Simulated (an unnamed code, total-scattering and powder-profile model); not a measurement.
**What does this PDF say?**

The sample is crystalline ZnMo. G(r) = 4πr[ρ(r) − ρ₀] is calculated in real space: each pair gives a Gaussian of variance (Ui + Uj)(1 − δ₂/r² + Qbroad²r²) and weight bi bj/⟨b⟩², damped by exp(−(Qdamp r)²/2) and cut at Qmax. Settings: neutron weights, Uiso Mo 0.0114, Zn 0.0121 Å², Qmax 25 Å⁻¹, Qdamp 0.006 Å⁻¹, Qbroad 0.017 Å⁻¹, δ₂ 2 Å², r up to 10.0 Å.

```text
 0.90  -0.75   1.00  -0.83   1.10  -0.92   1.20  -1.00
 1.30  -1.08   1.40  -1.17   1.50  -1.25   1.60  -1.33
 1.70  -1.42   1.80  -1.50   1.90  -1.58   2.00  -1.66
 2.10  -1.75   2.20  -1.82   2.30  -1.78   2.40  -1.19
 2.50   0.79   2.60   3.99   2.70   6.53   2.80   6.78
 2.90   4.93   3.00   2.19   3.10  -0.28   3.20  -1.87
 3.30  -2.55   3.40  -2.64   3.50  -2.23   3.60  -1.19
 3.70  -0.19   3.80  -0.34   3.90  -1.47   4.00  -2.40
 4.10  -2.66   4.20  -2.66   4.30  -2.53   4.40  -1.77
 4.50   0.30   4.60   3.38   4.70   5.48   4.80   4.95
 4.90   2.70   5.00   0.76   5.10   0.05   5.20  -0.04
 5.30  -0.55   5.40  -1.44   5.50  -1.83   5.60  -1.38
 5.70  -0.15   5.80   1.68   5.90   3.04   6.00   2.45
 6.10  -0.01   6.20  -2.65   6.30  -4.16   6.40  -4.36
 6.50  -3.62   6.60  -2.29   6.70  -0.81   6.80   0.38
 6.90   1.34   7.00   2.45   7.10   3.27   7.20   3.11
 7.30   2.33   7.40   1.62   7.50   0.96   7.60   0.37
 7.70   0.18   7.80   0.54   7.90   1.07   8.00   0.85
 8.10  -0.60   8.20  -2.17   8.30  -2.48   8.40  -1.81
 8.50  -1.24   8.60  -1.41   8.70  -2.31   8.80  -3.09
 8.90  -2.87   9.00  -1.96   9.10  -0.95   9.20   0.73
 9.30   3.62   9.40   6.46   9.50   7.22   9.60   4.97
 9.70   0.80   9.80  -2.70   9.90  -3.61  10.00  -2.34
```
(pairs of r in Å and G in Å⁻²)

**Question.** Assign the peaks at low r and give the coordination.

| maximum (Å) | G (Å⁻²) | heaviest pairs near it |
| --- | --- | --- |
| 2.76 | 7.0 | Mo–Zn 2.823 Å, 4 per Mo on average; Mo–Mo 2.648 Å, 4 per Mo on average; Zn–Zn 2.648 to 2.782 Å, 8 per Zn on average |
| 3.74 | -0.1 | Mo–Mo 3.744 Å, 4 per Mo on average; Zn–Zn 3.744 Å, 4 per Zn on average |

Weights bi bj/⟨b⟩² an atom pair: Mo–Mo 1.17, Mo–Zn 0.99, Zn–Zn 0.84.

Further pairs under 3.3 Å, not among the heaviest above: Mo–Mo 2.992 Å, 4 per Mo.

Some elements scatter nearly alike (Mo and Zn), so their split among the neighbours comes from the model, not from G(r).

Below the shortest distance G follows −4πρ₀r with ρ₀ = 0.0662 Å⁻³, a slope of -0.832 Å⁻³. The cut at Qmax adds ripples of period 2π/Qmax = 0.25 Å.

The structure:

Space group P4/nmm (no. 129, origin choice 1), a = 2.6476 Å, c = 8.6186 Å.

| site | atom | x | y | z |
| --- | --- | --- | --- | --- |
| 2c | Mo | 1/2 | 0 | 0.3646 |
| 2c | Zn | 1/2 | 0 | 0.8806 |

A made-up structure: cell and coordinates come from a PBE relaxation of a made-up starting structure.

Measured cost: 9.7 s on 4 threads of AMD EPYC 7B13 (Zen 3), shared host (unnamed code, cell relaxation, PBE, ZnMo, 4 atoms, k-mesh 10×10×3, cutoff 420 eV).

[Logs are printed without paths, hosts, clocks, repeated set-up lines and the standing remarks that a program may print on its own settings, such as how far it seeks lower states.]

[A formula made up here can match a known compound.]
